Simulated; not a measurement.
### Sn2C (model cell, started as cuprite): from the cell to its phonons

It takes space group Pn-3m (No. 224, cubic). The conventional cell has a = 5.021 Å, b = 5.021 Å, c = 5.021 Å, α = 90.00°, β = 90.00°, γ = 90.00°. Nearest to C lie 4 Sn at 2.17 Å. Sn has 2 C at 2.17 Å nearest. Farther neighbours are not listed.

```
C Sn
1.0
     5.02130    0.00000    0.00000
     0.00000    5.02130    0.00000
     0.00000    0.00000    5.02130
C Sn
2 4
Direct
  0.00000 0.00000 0.00000
  0.50000 0.50000 0.50000
  0.25000 0.25000 0.25000
  0.75000 0.75000 0.25000
  0.75000 0.25000 0.75000
  0.25000 0.75000 0.75000
```

```yaml
method: DFT PBEsol, scalar-relativistic, plane waves, PAW
program: unnamed code
settings_of_one_run: cutoff 420 eV, 8×8×8 k-mesh, 2×2×2 q-mesh, Methfessel-Paxton occupations, smearing width 0.2 eV
cost: 5 runs, 2.8 min in all on 8 threads of Arm Neoverse V2, shared host (the runs of this entry)
notes: The structure was built from a prototype and need not be the compound’s stable phase. The program’s warnings: eigensolver not converged, phonon interpolation lacks quadrupole term and vibrations at or below zero. With no gap, or one that is small against the smearing, the frequencies hang on the k mesh and the smearing, most of all near Kohn anomalies. Spin-orbit coupling is left out, which can matter for the heavy elements here. A phonon run warned that its eigensolver left some bands unconverged in a pass. The starting cell was built on a prototype and not taken from a measurement, so the phase need not exist. These are harmonic frequencies at zero temperature: anharmonic shifts, linewidths and thermal expansion are left out.
space_group_after_relaxation_within_0p01_a: Pn-3m
volume_per_atom: 21.1 Å³
electronic_character: no gap on this mesh
highest_optical_mode_at_the_zone_centre_no_lo_to_term: 502 cm⁻¹
lowest_optical_zone_centre_mode: -92.2 cm⁻¹
lowest_mode_on_the_q_mesh_acoustic_modes_at_gamma_apart: -184 cm⁻¹
highest_frequency_on_the_path_or_at_a_solved_wavevector: 535 cm⁻¹
imaginary_modes_on_the_2x2x2_q_mesh: yes
```

Modes are clearly imaginary (beyond 10i cm⁻¹) at 4 of the 4 irreducible wavevectors, most at q = (0, -0.5, -0.5) (184.3i cm⁻¹), so this structure is not a minimum of the energy. The optical modes at Γ span -92 to 502 cm⁻¹ (negative means imaginary).

[Logs are printed without paths, hosts, clocks, repeated set-up lines and the standing remarks that a program may print on its own settings, such as how far it seeks lower states.]

[Hosts, paths, dates, database ids (printed as entryN), source tags and the programs' standing remarks are cut or masked in the printed files.]
